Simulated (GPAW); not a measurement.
# V2NOS MXene monolayer in an electric field

How does V2NOS MXene monolayer screen a perpendicular field?

Calculated with GPAW 26.7.0; GPAW, PAW setups; layer in a repeated cell with vacuum, relaxation of atoms and in-plane cell, in the first sound run; inputs show where later runs differ.

This is a report of a sequence of runs, with most program output left out.

### Step 1. Starting point

The cell holds 5 atoms: 1 S, 2 V, 1 N and 1 O. Cell: a = 2.941 Å, b = 2.941 Å, c = 21.180 Å, α = 90.0°, β = 90.0°, γ = 120.0°. Vacuum lies along c.

### Step 2. Relaxing the atoms

The atoms are relaxed first, since the surface dipole, and with it the work function, follows the positions of the outer layers.

Input file run.py:

```python
import json
import numpy as np
from ase import Atoms
from ase.filters import FrechetCellFilter
from ase.optimize import BFGS
from gpaw import GPAW, PW

slab = Atoms(
    ['S', 'V', 'N', 'V', 'O'],
    positions=[
        [-0.00000, 1.69779, 8.00000],
        [1.47033, 0.84889, 9.73432],
        [0.00000, 0.00000, 10.89462],
        [-0.00000, 1.69779, 12.05492],
        [1.47033, 0.84889, 13.18048]],
    cell=[[2.94065, 0.0, 0.0], [-1.47033, 2.54668, 0.0], [0.0, 0.0, 21.1805]],
    pbc=[True, True, True],
    magmoms=[0.0, 2.0, 0.0, 2.0, 0.0])

slab.calc = GPAW(mode=PW(600), xc='PBE', kpts={'size': (12, 12, 1), 'gamma': True},
                 occupations={'name': 'fermi-dirac', 'width': 0.05}, nbands='160%',
                 convergence={'density': 1e-05}, maxiter=200,
                 symmetry={'tolerance': 1e-3}, txt='slab.txt')
result = {}
# The in-plane cell is free; stress needs a cell that repeats along all three vectors
path = []
opt = BFGS(FrechetCellFilter(slab, mask=[1, 1, 0, 0, 0, 1]), maxstep=0.2)
opt.attach(lambda: path.append((slab.get_potential_energy(), slab.positions.tolist(), slab.get_forces().tolist())))
result['relaxed'] = bool(opt.run(fmax=0.02, steps=45))
result['path'] = path
result['cell'] = slab.cell.tolist()
print('in-plane lattice', slab.cell.cellpar().round(4)[[0, 1, 5]])
energy = slab.get_potential_energy()
fermi = slab.calc.get_fermi_level()
v = slab.calc.get_electrostatic_potential().mean((0, 1)) - fermi
n = slab.calc.get_pseudo_density().mean((0, 1))
L = slab.cell[2, 2]
z = np.arange(len(v)) * L / len(v)
low, high = slab.positions[:, 2].min(), slab.positions[:, 2].max()
below, above = np.interp([low - 5.8, high + 5.8], z, v)
slopes = [np.interp(x, z, np.gradient(v, z)) for x in (low - 5.8, high + 5.8)]
eps = np.array([[slab.calc.get_eigenvalues(k, s) for k in range(len(slab.calc.get_ibz_k_points()))]
                for s in range(slab.calc.get_number_of_spins())]) - fermi
top, bottom = eps[eps < 0].max(), eps[eps > 0].min()
dipole = slab.get_dipole_moment()[2]
print(f'energy {energy:.4f} eV, Fermi level {fermi:.4f} eV, dipole {dipole:.5f} e A')
print(f'potential 5.8 A off the faces, from the Fermi level: lower {below:.4f} eV, upper {above:.4f} eV')
print(f'slope of the potential there: lower {slopes[0]:.5f}, upper {slopes[1]:.5f} eV/A')
print(f'nearest levels on the mesh: {top:.4f} and {bottom:.4f} eV')
print('magnetic moment', round(slab.get_magnetic_moment(), 3))
result.update(energy=energy, fermi=fermi, dipole=dipole, below=below, above=above, slopes=slopes, edges=[top, bottom],
              z=z.tolist(), v=v.tolist(), n=n.tolist(), positions=slab.positions.tolist(),
              forces=slab.get_forces(apply_constraint=False).tolist(), moments=slab.get_magnetic_moments().tolist())
json.dump(result, open('result.json', 'w'))
```

Run with:

```console
> OMP_NUM_THREADS=1 OPENBLAS_NUM_THREADS=1 python run.py
```

Wall time 65 min (1 thread of Intel Xeon Platinum 8375C at 2.90GHz (Ice Lake), shared host); peak memory 0.74 GiB.

This step gave:

```yaml
dipole_along_the_normal: -0.06937 e·Å
levels_nearest_the_fermi_level_on_the_mesh: -0.002448, 0.04944 eV from the Fermi level
sum_of_the_site_moments: 0 μB
```

The electrostatic potential energy of an electron (without an applied field's), less the Fermi level, planar mean oscillates, so the rows of the table below give means over windows of 1 Å about each position, cut where the curve ends. Its maxima inside the range that stand out by 2 % of the span (Å: eV): 8.9: -5.02, 10.4: -9.34, 11.3: -8.92, 12.6: -10.2. Its minima: 8.2: -22.4, 9.8: -18.1, 10.9: -15.5, 12.0: -18.2, 13.0: -12.5.

Table of electrostatic potential energy of an electron (without an applied field's), less the Fermi level, planar mean by z; means over each step:

| z (Å) | electrostatic potential energy of an electron (without an applied field's), less the Fermi level, planar mean (eV) |
| --- | --- |
| 0 | 5.75 |
| 1 | 5.69 |
| 2 | 5.61 |
| 3 | 5.53 |
| 4 | 5.46 |
| 5 | 5.37 |
| 6 | 5.21 |
| 7 | 3.07 |
| 8 | -14.7 |
| 9 | -8.21 |
| 10 | -14.3 |
| 11 | -11.8 |
| 12 | -15.0 |
| 13 | -8.31 |
| 14 | 5.08 |
| 15 | 6.22 |
| 16 | 6.17 |
| 17 | 6.09 |
| 18 | 6.02 |
| 19 | 5.94 |
| 20 | 5.86 |
| 21 | 5.80 |

The pseudo valence density, planar mean by z:

| z (Å) | pseudo valence density, planar mean (e/Å³) |
| --- | --- |
| 5 | 1.4e-4 |
| 6 | 0.00329 |
| 7 | 0.0850 |
| 8 | 0.455 |
| 9 | 0.446 |
| 10 | 1.55 |
| 11 | 0.791 |
| 12 | 1.99 |
| 13 | 0.984 |
| 14 | 0.0596 |
| 15 | 0.00132 |
| 16 | 4.0e-5 |

The relaxation lowered the energy of the cell by 0.270 eV (energies extrapolated to zero smearing; the optimiser's log prints free energies). The largest force left on a free atom is 0.016 eV/Å.

### Step 3. The slab's potential

With the geometry fixed, the planar mean of the potential gives the vacuum level on each side.

This step: GPAW, PAW setups; slab in vacuum (GPAW 26.7.0).

The cell differs from the one that the last finished run ended in (c 21.180 → 20.852 Å).

run.py, as its differences from that of step 2:

```diff
@@ -3,4 +3,2 @@
 from ase import Atoms
-from ase.filters import FrechetCellFilter
-from ase.optimize import BFGS
 from gpaw import GPAW, PW
@@ -10,24 +8,17 @@
     positions=[
-        [-0.00000, 1.69779, 8.00000],
-        [1.47033, 0.84889, 9.73432],
-        [0.00000, 0.00000, 10.89462],
-        [-0.00000, 1.69779, 12.05492],
-        [1.47033, 0.84889, 13.18048]],
-    cell=[[2.94065, 0.0, 0.0], [-1.47033, 2.54668, 0.0], [0.0, 0.0, 21.1805]],
-    pbc=[True, True, True],
+        [0.00000, 1.70757, 8.00000],
+        [1.47880, 0.85378, 9.61857],
+        [-0.00000, 0.00000, 10.72493],
+        [0.00000, 1.70757, 11.86711],
+        [1.47880, 0.85378, 12.85249]],
+    cell=[[2.9576, 0.0, 0.0], [-1.4788, 2.56136, 0.0], [0.0, 0.0, 20.8525]],
+    pbc=[True, True, False],
     magmoms=[0.0, 2.0, 0.0, 2.0, 0.0])
 
-slab.calc = GPAW(mode=PW(600), xc='PBE', kpts={'size': (12, 12, 1), 'gamma': True},
+slab.calc = GPAW(mode=PW(500), xc='PBE', kpts={'size': (12, 12, 1), 'gamma': True},
                  occupations={'name': 'fermi-dirac', 'width': 0.05}, nbands='160%',
                  convergence={'density': 1e-05}, maxiter=200,
+                 poissonsolver={'dipolelayer': 'xy'},
                  symmetry={'tolerance': 1e-3}, txt='slab.txt')
 result = {}
-# The in-plane cell is free; stress needs a cell that repeats along all three vectors
-path = []
-opt = BFGS(FrechetCellFilter(slab, mask=[1, 1, 0, 0, 0, 1]), maxstep=0.2)
-opt.attach(lambda: path.append((slab.get_potential_energy(), slab.positions.tolist(), slab.get_forces().tolist())))
-result['relaxed'] = bool(opt.run(fmax=0.02, steps=45))
-result['path'] = path
-result['cell'] = slab.cell.tolist()
-print('in-plane lattice', slab.cell.cellpar().round(4)[[0, 1, 5]])
 energy = slab.get_potential_energy()
```

Elapsed: 7.7 min, on 1 thread; peak memory 0.32 GiB.

Numbers from this step:

```yaml
dipole_along_the_normal: -0.04814 e·Å
levels_nearest_the_fermi_level_on_the_mesh: -0.002589, 0.05139 eV from the Fermi level
upper_work_function: 6.360 eV
lower_work_function: 5.215 eV
site_moments: 2.04e-5, -1.87e-4, -8.93e-6, 9.20e-4, -1.09e-6 μB
```

The electrostatic potential energy of an electron (without an applied field's), less the Fermi level, planar mean oscillates, so the rows of the table below give means over windows of 1 Å about each position, cut where the curve ends. Its maxima inside the range that stand out by 2 % of the span (Å: eV): 8.8: -5.00, 10.3: -9.43, 11.2: -8.87, 12.5: -10.2. Its minima: 8.0: -22.6, 9.7: -18.1, 10.7: -15.7, 11.9: -18.3, 12.7: -12.3.

The electrostatic potential energy of an electron (without an applied field's), less the Fermi level, planar mean by z; means over each step:

| z (Å) | electrostatic potential energy of an electron (without an applied field's), less the Fermi level, planar mean (eV) |
| --- | --- |
| 0 | 5.43 |
| 1 | 5.22 |
| 2 | 5.21 |
| 3 | 5.21 |
| 4 | 5.21 |
| 5 | 5.21 |
| 6 | 5.06 |
| 7 | 1.59 |
| 8 | -15.8 |
| 9 | -9.04 |
| 10 | -13.4 |
| 11 | -11.9 |
| 12 | -14.9 |
| 13 | -6.14 |
| 14 | 5.68 |
| 15 | 6.34 |
| 16 | 6.36 |
| 17 | 6.36 |
| 18 | 6.36 |
| 19 | 6.36 |
| 20 | 6.36 |

Table of pseudo valence density, planar mean by z:

| z (Å) | pseudo valence density, planar mean (e/Å³) |
| --- | --- |
| 4 | 1.2e-5 |
| 5 | 2.4e-4 |
| 6 | 0.00572 |
| 7 | 0.138 |
| 8 | 0.453 |
| 9 | 0.532 |
| 10 | 1.07 |
| 11 | 0.743 |
| 12 | 1.82 |
| 13 | 0.872 |
| 14 | 0.0321 |
| 15 | 7.6e-4 |
| 16 | 2.4e-5 |

The potential is flat to 5.3e-4 eV/Å where it is read, so the vacuum is wide enough.

### Step 4. In a field

A uniform field along the normal polarises the slab; the atoms stay fixed, so this is the electronic response alone.

run.py, as its differences from that of step 3:

```diff
@@ -4,2 +4,3 @@
 from gpaw import GPAW, PW
+from gpaw.external import ConstantElectricField
 
@@ -21,2 +22,3 @@
                  poissonsolver={'dipolelayer': 'xy'},
+                 external=ConstantElectricField(-0.2, [0, 0, 1]),
                  symmetry={'tolerance': 1e-3}, txt='slab.txt')
```

The job ended after 17 min (1 thread; peak memory 0.69 GiB).

Numbers from this step:

```yaml
dipole_along_the_normal: -0.1017 e·Å
levels_nearest_the_fermi_level_on_the_mesh: -0.002337, 0.04980 eV from the Fermi level
site_moments: 7.85e-5, -5.95e-4, -2.48e-5, 0.002363, -1.66e-5 μB
potential_below_the_slab_the_applied_field_s_own_ramp_left_out: 4.523 eV from the Fermi level
potential_above_the_slab_the_applied_field_s_own_ramp_left_out: 6.952 eV from the Fermi level
```

The electrostatic potential energy of an electron (without an applied field's), less the Fermi level, planar mean oscillates, so the rows of the table below give means over windows of 0.5 Å about each position, cut where the curve ends. Its maxima inside the range that stand out by 2 % of the span (Å: eV): 8.79: -5.32, 10.33: -9.45, 11.20: -8.72, 12.45: -9.79, 20.27: 6.95. Its minima: 8.01: -23.1, 9.65: -18.2, 10.72: -15.6, 11.87: -18.0, 12.74: -11.9.

Table of electrostatic potential energy of an electron (without an applied field's), less the Fermi level, planar mean by z; means over each step:

| z (Å) | electrostatic potential energy of an electron (without an applied field's), less the Fermi level, planar mean (eV) |
| --- | --- |
| 0.0 | 5.29 |
| 0.5 | 4.60 |
| 1.0 | 4.52 |
| 1.5 | 4.52 |
| 2.0 | 4.52 |
| 2.5 | 4.52 |
| 3.0 | 4.52 |
| 3.5 | 4.52 |
| 4.0 | 4.52 |
| 4.5 | 4.52 |
| 5.0 | 4.52 |
| 5.5 | 4.50 |
| 6.0 | 4.41 |
| 6.5 | 3.98 |
| 7.0 | 1.82 |
| 7.5 | -7.46 |
| 8.0 | -20.5 |
| 8.5 | -9.64 |
| 9.0 | -7.78 |
| 9.5 | -16.5 |
| 10.0 | -13.0 |
| 10.5 | -12.2 |
| 11.0 | -11.3 |
| 11.5 | -13.0 |
| 12.0 | -16.2 |
| 12.5 | -10.7 |
| 13.0 | -7.21 |
| 13.5 | 3.86 |
| 14.0 | 6.48 |
| 14.5 | 6.87 |
| 15.0 | 6.94 |
| 15.5 | 6.95 |
| 16.0 | 6.95 |
| 16.5 | 6.95 |
| 17.0 | 6.95 |
| 17.5 | 6.95 |
| 18.0 | 6.95 |
| 18.5 | 6.95 |
| 19.0 | 6.95 |
| 19.5 | 6.95 |
| 20.0 | 6.95 |
| 20.5 | 6.70 |

Force by atom:

| atom | x (eV/Å) | y (eV/Å) | z (eV/Å) | size |
| --- | --- | --- | --- | --- |
| S1 | 0.0000 | 0.0000 | 0.0128 | 0.0128 |
| V2 | -0.0001 | 0.0001 | -0.0268 | 0.0268 |
| N3 | 0.0000 | -0.0001 | 0.0230 | 0.0230 |
| V4 | -0.0001 | 0.0001 | -0.0296 | 0.0296 |
| O5 | 0.0008 | -0.0005 | 0.0918 | 0.0918 |

The dipole is now -0.102 e Å, against -0.048 in the run without a field.

### Step 5. In a field

run.py, as its differences from that of step 4:

```diff
@@ -22,3 +22,3 @@
                  poissonsolver={'dipolelayer': 'xy'},
-                 external=ConstantElectricField(-0.2, [0, 0, 1]),
+                 external=ConstantElectricField(-0.1, [0, 0, 1]),
                  symmetry={'tolerance': 1e-3}, txt='slab.txt')
```

Wall time 17 min (1 thread); peak memory 0.69 GiB.

This step gave:

* dipole along the normal: -0.07481 e·Å
* levels nearest the Fermi level on the mesh: -0.002479, 0.05060 eV from the Fermi level
* site moments: -6.19e-5, 4.36e-4, 1.65e-5, -0.001611, 6.94e-6 μB
* potential below the slab, the applied field's own ramp left out: 4.868 eV from the Fermi level
* potential above the slab, the applied field's own ramp left out: 6.656 eV from the Fermi level

The electrostatic potential energy of an electron (without an applied field's), less the Fermi level, planar mean oscillates, so the rows of the table below give means over windows of 0.5 Å about each position, cut where the curve ends. Its maxima inside the range that stand out by 2 % of the span (Å: eV): 8.79: -5.16, 10.33: -9.44, 11.20: -8.79, 12.45: -9.99, 20.27: 6.66. Its minima: 8.01: -22.9, 9.65: -18.1, 10.72: -15.6, 11.87: -18.1, 12.74: -12.1.

Table of electrostatic potential energy of an electron (without an applied field's), less the Fermi level, planar mean by z; means over each step:

| z (Å) | electrostatic potential energy of an electron (without an applied field's), less the Fermi level, planar mean (eV) |
| --- | --- |
| 0.0 | 5.43 |
| 0.5 | 4.93 |
| 1.0 | 4.87 |
| 1.5 | 4.87 |
| 2.0 | 4.87 |
| 2.5 | 4.87 |
| 3.0 | 4.87 |
| 3.5 | 4.87 |
| 4.0 | 4.87 |
| 4.5 | 4.87 |
| 5.0 | 4.86 |
| 5.5 | 4.84 |
| 6.0 | 4.75 |
| 6.5 | 4.32 |
| 7.0 | 2.13 |
| 7.5 | -7.18 |
| 8.0 | -20.3 |
| 8.5 | -9.45 |
| 9.0 | -7.64 |
| 9.5 | -16.4 |
| 10.0 | -13.0 |
| 10.5 | -12.2 |
| 11.0 | -11.3 |
| 11.5 | -13.1 |
| 12.0 | -16.4 |
| 12.5 | -10.9 |
| 13.0 | -7.45 |
| 13.5 | 3.59 |
| 14.0 | 6.19 |
| 14.5 | 6.58 |
| 15.0 | 6.64 |
| 15.5 | 6.65 |
| 16.0 | 6.65 |
| 16.5 | 6.65 |
| 17.0 | 6.65 |
| 17.5 | 6.66 |
| 18.0 | 6.66 |
| 18.5 | 6.66 |
| 19.0 | 6.66 |
| 19.5 | 6.66 |
| 20.0 | 6.66 |
| 20.5 | 6.47 |

Force by atom:

| atom | x (eV/Å) | y (eV/Å) | z (eV/Å) | size |
| --- | --- | --- | --- | --- |
| S1 | 0.0000 | 0.0000 | 0.0137 | 0.0137 |
| V2 | -0.0001 | 0.0001 | -0.0292 | 0.0292 |
| N3 | 0.0000 | -0.0001 | 0.0201 | 0.0201 |
| V4 | -0.0001 | 0.0001 | 0.0010 | 0.0010 |
| O5 | 0.0008 | -0.0005 | 0.0659 | 0.0659 |

The dipole is now -0.0748 e Å, against -0.048 in the run without a field.

### Step 6. In a field

run.py, as its differences from that of step 5:

```diff
@@ -22,3 +22,3 @@
                  poissonsolver={'dipolelayer': 'xy'},
-                 external=ConstantElectricField(-0.1, [0, 0, 1]),
+                 external=ConstantElectricField(-0.05, [0, 0, 1]),
                  symmetry={'tolerance': 1e-3}, txt='slab.txt')
```

The job ended after 19 min (1 thread; peak memory 0.68 GiB).

### Step 7. In a field

run.py, as its differences from that of step 6:

```diff
@@ -22,3 +22,3 @@
                  poissonsolver={'dipolelayer': 'xy'},
-                 external=ConstantElectricField(-0.05, [0, 0, 1]),
+                 external=ConstantElectricField(0.05, [0, 0, 1]),
                  symmetry={'tolerance': 1e-3}, txt='slab.txt')
```

The job ended after 18 min (1 thread; peak memory 0.68 GiB).

### Step 8. Field on

run.py, as its differences from that of step 7:

```diff
@@ -22,3 +22,3 @@
                  poissonsolver={'dipolelayer': 'xy'},
-                 external=ConstantElectricField(0.05, [0, 0, 1]),
+                 external=ConstantElectricField(0.1, [0, 0, 1]),
                  symmetry={'tolerance': 1e-3}, txt='slab.txt')
```

It took 19 min on 1 thread; peak memory 0.68 GiB.

The dipole is now -0.0210 e Å, against -0.048 in the run without a field.

### Step 9. In a field

run.py, as its differences from that of step 8:

```diff
@@ -22,3 +22,3 @@
                  poissonsolver={'dipolelayer': 'xy'},
-                 external=ConstantElectricField(0.1, [0, 0, 1]),
+                 external=ConstantElectricField(0.2, [0, 0, 1]),
                  symmetry={'tolerance': 1e-3}, txt='slab.txt')
```

Run time: 26 min. Hardware: 1 thread; peak memory 0.68 GiB.

The dipole is now 0.00592 e Å, against -0.048 in the run without a field.

### Step 10. In a field

run.py, as its differences from that of step 9:

```diff
@@ -22,3 +22,3 @@
                  poissonsolver={'dipolelayer': 'xy'},
-                 external=ConstantElectricField(0.2, [0, 0, 1]),
+                 external=ConstantElectricField(0.3, [0, 0, 1]),
                  symmetry={'tolerance': 1e-3}, txt='slab.txt')
```

It took 17 min on 1 thread; peak memory 0.69 GiB.

The dipole is now 0.0329 e Å, against -0.048 in the run without a field.

### Step 11. The series

The members are put on one axis.

This step: induced dipole against applied field (GPAW 26.7.0).

Dipole along the normal against field:

| field (V/Å) | dipole along the normal (e·Å) |
| --- | --- |
| -0.200 | -0.102 |
| -0.100 | -0.0748 |
| -0.050 | -0.0614 |
| 0.000 | -0.0481 |
| 0.050 | -0.0345 |
| 0.100 | -0.0210 |
| 0.200 | 0.00592 |
| 0.300 | 0.0329 |

### Step 12. A changed run

One more run, with changed settings.

This step: GPAW, PAW setups; slab in vacuum (GPAW 26.7.0).

run.py, as its differences from that of step 10:

```diff
@@ -4,3 +4,2 @@
 from gpaw import GPAW, PW
-from gpaw.external import ConstantElectricField
 
@@ -19,6 +18,5 @@
 slab.calc = GPAW(mode=PW(500), xc='PBE', kpts={'size': (12, 12, 1), 'gamma': True},
-                 occupations={'name': 'fermi-dirac', 'width': 0.05}, nbands='160%',
-                 convergence={'density': 1e-05}, maxiter=200,
+                 occupations={'name': 'fermi-dirac', 'width': 2.0}, nbands='160%',
+                 convergence={'density': 1e-05}, maxiter=50,
                  poissonsolver={'dipolelayer': 'xy'},
-                 external=ConstantElectricField(0.3, [0, 0, 1]),
                  symmetry={'tolerance': 1e-3}, txt='slab.txt')
```

Elapsed: 7.7 min, on 1 thread; peak memory 0.32 GiB.

The fault put into the input: a smearing of electronvolts, under a cap of 50 iterations, which ended the run (width = 2.0).

### Step 13. Outcome

```json
{
  "work function, upper and lower face": "6.360 and 5.215 eV",
  "dipole along the normal": "-0.0481 e Å",
  "induced dipole per field": "0.269 e Å per V/Å",
  "out-of-plane polarisability per area, α/(ε0 A)": "6.43 Å"
}
```

The field induces 0.269 e Å per V/Å, a polarisable thickness α/(ε0 A) of 6.43 Å beside 4.85 Å between the outermost nuclei. A perfect conductor would give the distance between its two image planes; a dielectric of thickness t gives t(1 - 1/ε). The two faces differ by 1.1 eV, the step that the slab's dipole makes (e p/(ε0 A) gives 1.1 eV), so the dipole layer is needed. The induced dipole is linear in the field over this range. The relaxation of atoms and cell ran in a fully periodic cell without the dipole layer, so the atoms of this polar layer felt a small spurious field. One magnetic start was tried; another order may lie lower. The layer's cell and atoms come from the relaxation; spin-orbit coupling and temperature are left out.

[Logs are printed without paths, hosts, clocks, repeated set-up lines and the standing remarks that a program may print on its own settings, such as how far it seeks lower states.]

[Hosts, paths, dates, database ids (printed as entryN), source tags and the programs' standing remarks are cut or masked in the printed files.]
